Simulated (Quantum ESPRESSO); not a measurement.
# Dipole at the next field: 1T-IrSeTe, 1 layer

**Set-up.** Quantum ESPRESSO 7.5, LDA, GBRV ultrasoft; sawtooth field along the normal with dipole correction, ions clamped, threshold 1e-9 Ry; cell area 12.535 Å².

| field (V/Å) | dipole (e Å a cell) |
| --- | --- |
| 0 | −0.01201 |
| 0.1 | 0.02407 |
| 0.2 | 0.06019 |

To predict: What is the dipole at 0.3 V/Å, and what electrostatic thickness 4πα/A follows from the rows?

By hand: The slope is (0.06019 − (−0.01201))/0.2 = 0.3610 e Å²/V, so 4πα/A = 180.95 × 0.3610/12.535 = 5.21 Å. Linear response gives p = −0.01201 + 0.3610 × (0.3) = 0.09629 e Å; a parabola through the three rows gives 0.09635.

What the calculation gave: p = 0.09639 e Å. The line misses by 0.1 % of the induced dipole and the parabola by 0.0 %. The response is linear over this range.

Caveats: Electrons alone respond; local and semilocal functionals tend to overscreen.

Wall times in the study that this comes from, which may hold more runs than are used here (Quantum ESPRESSO's pw.x, SCF, LDA, TeIrSe, 3 atoms, k-mesh 12×12×1, cutoff 40 Ry): 4 runs, 56 to 67 s each, on 4 MPI ranks of Arm Neoverse V1, shared host.
